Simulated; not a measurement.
# From PBEsol to G0W0: SnSe2 (1T monolayer)

How far does one-shot GW move the PBEsol gap of SnSe2 (1T monolayer)?

Main program and level: unnamed code; PBEsol, then G0W0 on it, plane waves, PAW.

This is a report of a sequence of runs, with most program output left out.

### Step 1. The starting structure

The cell holds 3 atoms: 1 Sn and 2 Se. Cell: a = 3.773 Å, b = 3.773 Å, c = 29.600 Å, α = 90.0°, β = 90.0°, γ = 120.0°. Vacuum lies along c.

The structure was relaxed with PBEsol-D3(BJ). The runs that relaxed it are not among those shown. The Coulomb interaction is cut off across the vacuum.

### Step 2. The PBEsol band structure

Levels along a band path, at the cheap level, show where the edges lie and whether the meshes to come will hold them.

This step: DFT, PBEsol, plane waves, PAW; PAW set soft_1.

File input.yaml:

```yaml
crystal:
  lattice:
    - [3.7734635746, 0.0, 0.0]
    - [-1.8867317873, 3.2679153158, 0.0]
    - [0.0, 0.0, 29.6]
  atoms:
    - { symbol: Sn, position: [0.0, 0.0, 0.5] }
    - { symbol: Se, position: [0.3333333333, 0.6666666667, 0.5537491914] }
    - { symbol: Se, position: [0.6666666667, 0.3333333333, 0.4462508086] }
  periodic: [true, true, false]
kpoints:
  mp_grid: { grid: [6, 6, 1] }
  band_path:
    path:
      - [0, 0, 0]
      - [0.5, 0, 0]
      - [0.3333333333333, 0.3333333333333, 0]
      - [0, 0, 0]
    npoints: 10
hamiltonian:
  xc: pbesol
  pseudopotentials: { kind: paw, paw: { folder: soft_1 }, xc_functional: pbe }
scf:
  occupations: { method: fermi_dirac, width: 0.02 }
  n_extra_bands: 5
output:
  eigenvalues: true
  write_density: true
  write_potential: true
  elf: true
  volumetric_format: npy
```

On the command line:

```console
$ dft run input.yaml --threads 8 --pin off --max-ram 17510MiB --backend cpu --events-out ev --progress --plain --runs-dir out
```

It took 2.2 s on 8 threads of Arm Neoverse V1, shared host; peak memory 0.73 GiB; 14 s of CPU time.

This step gave:

- filled bands: 23
- gap: 0.7202 eV
- valence top at: k = (0.100, 0.000, 0.000)
- conduction bottom at: M
- least direct gap: 1.108 eV
- cell height: 29.60 Å
- thickness between outer atoms: 3.182 Å
- ionisation potential (top face): 5.909 eV
- electron affinity (top face): 5.189 eV

The gap is indirect, with the least direct gap 0.39 eV higher.

Electronic bands along the path, in eV, zero at the top of the highest nominally filled band:

```
  point  band 20  band 21  band 22  band 23  band 24  band 25  band 26  band 27
      Γ    -0.48    -0.48    -0.07    -0.07     1.68     3.08     4.64     4.64
halfway    -2.05    -1.63    -0.99    -0.12     1.86     4.09     5.45     5.58
      M    -2.51    -2.32    -0.86    -0.39     0.72     4.00     5.25     5.43
halfway    -3.25    -2.74    -1.01    -0.83     1.54     5.03     5.19     5.69
      K    -3.87    -3.50    -1.00    -1.00     1.79     5.16     5.16     6.65
halfway    -2.98    -1.59    -1.05    -0.59     2.25     4.68     5.07     5.62
      Γ    -0.48    -0.48    -0.07    -0.07     1.68     3.08     4.64     4.64
```

ELF in the ca plane at fractional y = 0.000, with atoms of Sn within 0.2 Å of it. It is the smooth field of the valence electrons, not physical close to the nuclei.

Ten even steps from '0' (0.00) to '9' (0.73), each cell a mean:
```
00000000000000000001232000232100000000000000
00000000000000000123443222343221000000000000
00000000000000012466764333467664210000000000
00000000000000135899986323689997521000000000
00000000000000147999986323689999741000000000
00000000000000136899986323689998631000000000
00000000000000024678875333578876410000000000
00000000000000001234553333455432100000000000
00000000000000000011333101332100000000000000
00000000000000000001232000232000000000000000
```
Columns run along c (16.0 Å, from fractional 0.20 to 0.74 of the cell), rows up along a (3.8 Å). Atoms in or near the plane, at fractional coordinates: Sn at (0.50, 0.00).

Valence density in the ca plane at fractional y = 0.000, with atoms of Sn within 0.2 Å of it. It is the smooth field of the valence electrons, not physical close to the nuclei.

Values in units of 1e0 e/Å³, 6 rows by 16 columns, each cell a mean:
```
0.0 0.0 0.0 0.0 0.0 0.0 0.0 0.2 4.1 2.7 0.1 0.0 0.0 0.0 0.0 0.0
0.0 0.0 0.0 0.0 0.0 0.0 0.1 0.2 0.4 0.4 0.2 0.1 0.0 0.0 0.0 0.0
0.0 0.0 0.0 0.0 0.0 0.0 0.1 0.3 0.2 0.2 0.3 0.1 0.0 0.0 0.0 0.0
0.0 0.0 0.0 0.0 0.0 0.0 0.1 0.3 0.2 0.2 0.3 0.1 0.0 0.0 0.0 0.0
0.0 0.0 0.0 0.0 0.0 0.0 0.1 0.2 1.0 0.7 0.2 0.0 0.0 0.0 0.0 0.0
0.0 0.0 0.0 0.0 0.0 0.0 0.0 0.2 5.8 3.8 0.1 0.0 0.0 0.0 0.0 0.0
```
Columns run along c (16.0 Å, from fractional 0.20 to 0.74 of the cell), rows up along a (3.8 Å). Atoms in or near the plane, at fractional coordinates: Sn at (0.50, 0.00).

### Step 3. G0W0 on the 6×6×1 mesh

G0W0 replaces the xc potential by the self-energy, built once from these orbitals. Only a window of levels is corrected, while the sums run over the empty bands that the input names. This step takes PAW set soft_1 files.

This step: G0W0 on PBEsol, plane waves, PAW; PAW set soft_1.

input.yaml, the sections that differ from step 2:

```yaml
kpoints:
  mp_grid: { grid: [6, 6, 1] }
scf:
  occupations: { method: fixed }
  convergence: { dr2_threshold: 1.0e-10 }
gw:
  n_empty_bands: 538
  ecut_chi: 75.0
  qp_bands: [v2, c2]
  qp_kpoints: band_edges
  screening: { model: contour_deformation }
# crystal, hamiltonian: as in step 2
# output: removed
```

Elapsed: 2.4 min, on 8 threads; peak memory 5.7 GiB.

This step gave:

```
bands summed                                 : 561
plane waves in the screening matrix          : 551
q-points in the mesh                         : 36
G0W0 gap on the mesh                         : 1.715 eV
k of the valence top                         : 0, 0.1667, 0
k of the conduction bottom                   : 0, -0.5, 0
starting gap on the mesh                     : 0.7391 eV
Z at the valence top                         : 0.7190
Z at the conduction bottom                   : 0.7460
least direct G0W0 gap on the computed points : 2.113 eV
```

The gap on the mesh goes from 0.74 eV to 1.72 eV, a correction of +0.98 eV. Between the two edge states, bare exchange in place of the xc potential would open the gap by 5.20 eV, and correlation takes back 4.23 eV.

Limits: finite bands, cutoff and mesh; coarse mesh for a sheet; no spin-orbit coupling. v1 is the top filled band, c1 the lowest empty one. Levels before and after the correction, in eV, zero at the valence-band top of each column:

```
           conduction bottom  valence top
Kohn-Sham               0.74         0.00
     G0W0               1.72         0.00
```

```
                    level  occupation  energy (eV)
Kohn-Sham  (0 0.167 0) v2           2       -1.079
Kohn-Sham  (0 0.167 0) v1           2        0.000
Kohn-Sham  (0 0.167 0) c1           0        2.350
Kohn-Sham  (0 0.167 0) c2           0        3.869
Kohn-Sham   (0 -0.5 0) v2           2       -0.845
Kohn-Sham   (0 -0.5 0) v1           2       -0.369
Kohn-Sham   (0 -0.5 0) c1           0        0.739
Kohn-Sham   (0 -0.5 0) c2           0        4.023
     G0W0  (0 0.167 0) v2           2       -1.190
     G0W0  (0 0.167 0) v1           2        0.000
     G0W0  (0 0.167 0) c1           0        3.432
     G0W0  (0 0.167 0) c2           0        4.891
     G0W0   (0 -0.5 0) v2           2       -0.945
     G0W0   (0 -0.5 0) v1           2       -0.398
     G0W0   (0 -0.5 0) c1           0        1.715
     G0W0   (0 -0.5 0) c2           0        5.041
```

How the two edges are built up, in eV (the quasiparticle level is the starting level plus Σx plus Σc less Vxc):

```
 run               edge  start      Σx     Σc     Vxc     Z     QP
G0W0        valence top  -5.93  -17.59   1.49  -15.67  0.72  -6.36
G0W0  conduction bottom  -5.19  -10.72  -2.73  -14.00  0.75  -4.64
```

The mesh misses an edge: the PBEsol gap is 0.74 eV on it and 0.72 eV over path and its own mesh together. Taking the shift of +0.98 eV as rigid gives 1.70 eV for the zone.

### Step 4. Spin-orbit coupling

Spin-orbit coupling can split or shift the edges; a non-collinear run measures by how much.

This step: DFT, PBEsol with spin-orbit coupling, plane waves, PAW; PAW set soft_1.

File input.yaml:

```yaml
crystal:
  lattice:
    - [3.7734635746, 0.0, 0.0]
    - [-1.8867317873, 3.2679153158, 0.0]
    - [0.0, 0.0, 29.6]
  atoms:
    - { symbol: Sn, position: [0.0, 0.0, 0.5] }
    - { symbol: Se, position: [0.3333333333, 0.6666666667, 0.5537491914] }
    - { symbol: Se, position: [0.6666666667, 0.3333333333, 0.4462508086] }
  periodic: [true, true, false]
kpoints:
  mp_grid: { grid: [6, 6, 1] }
  band_path:
    path:
      - [0.0, 0.0, 0.0]
      - [0.5, 0.0, 0.0]
      - [0.3333333333, 0.3333333333, 0.0]
      - [0.1, 0.0, 0.0]
    npoints: 1
hamiltonian:
  xc: pbesol
  pseudopotentials: { kind: paw_fr, paw: { folder: soft_1 }, xc_functional: pbe }
scf:
  occupations: { method: fermi_dirac, width: 0.02 }
  n_extra_bands: 10
magnetization:
  noncollinear: true
  spin_orbit: true
output:
  eigenvalues: true
```

Run time: 7.6 s. Hardware: 8 threads; peak memory 1.8 GiB; 55 s of CPU time.

This step gave:

```
gap                             : 0.6699 eV
valence top at                  : Γ
conduction bottom at            : M
least direct gap                : 1.099 eV
cell height                     : 29.60 Å
thickness between outer atoms   : 3.182 Å
ionisation potential (top face) : 5.841 eV
electron affinity (top face)    : 5.171 eV
```

The gap stands −0.05 eV against PBEsol.

With spin-orbit coupling the PBEsol gap goes from 0.720 eV to 0.670 eV, a change of −0.050 eV, read at the same corners and edge points and on the mesh. Added to the G0W0 gap, 1.696 eV (1.715 eV on the mesh, less 0.019 eV for edges off it), it gives 1.646 eV.

### Step 5. Results

| Item | Value |
| --- | --- |
| PBEsol gap | 0.72 eV, indirect |
| G0W0 gap on the mesh | 1.72 eV, from k = (0.000, 0.167, 0.000) to k = (0.000, -0.500, 0.000) |
| G0W0 gap over the zone (rigid shift) | 1.70 eV |
| with the spin-orbit change | 1.65 eV |
| GW settings | 6×6×1 mesh, 538 empty bands, screening to 75 eV, PAW set soft_1 files |
| known limits | not at the basis limit; coarse mesh for a sheet |

The correction moves the gap on the mesh from 0.74 eV to 1.72 eV (+0.98 eV): the valence edge shifts by −0.43 eV and the conduction edge by +0.55 eV on the run's own scale; in a sheet such absolute shifts are far from their band limit. Z is 0.72 and 0.75 at the edges, as usual for well-defined quasiparticles. The GW step took 2.4 min, about 65 times the 2.2 s of the PBEsol step. The run is at finite bands, cutoff and mesh; with a second rung (240 bands and 41 eV gave 1.68 eV, 561 bands and 75 eV 1.72 eV), a line in one over the bands estimates the limit at 1.74 eV on this mesh. The mesh in the plane is coarse for a sheet; gap and any exciton binding can still move on denser ones.

[Paths, hosts, dates, memory and timing lines, banners, echoed tables and standing remarks are left out of the program output.]

[Logs are printed without paths, hosts, clocks, repeated set-up lines and the standing remarks that a program may print on its own settings, such as how far it seeks lower states.]

[Runs of the session that timed out or met a known fault of the program may be left out.]

[Cells called generated may have been cut or substituted from an entry of the Crystallography Open Database or the Materials Project.]

[Hosts, paths, dates, database ids (printed as entryN), source tags and the programs' standing remarks are cut or masked in the printed files.]
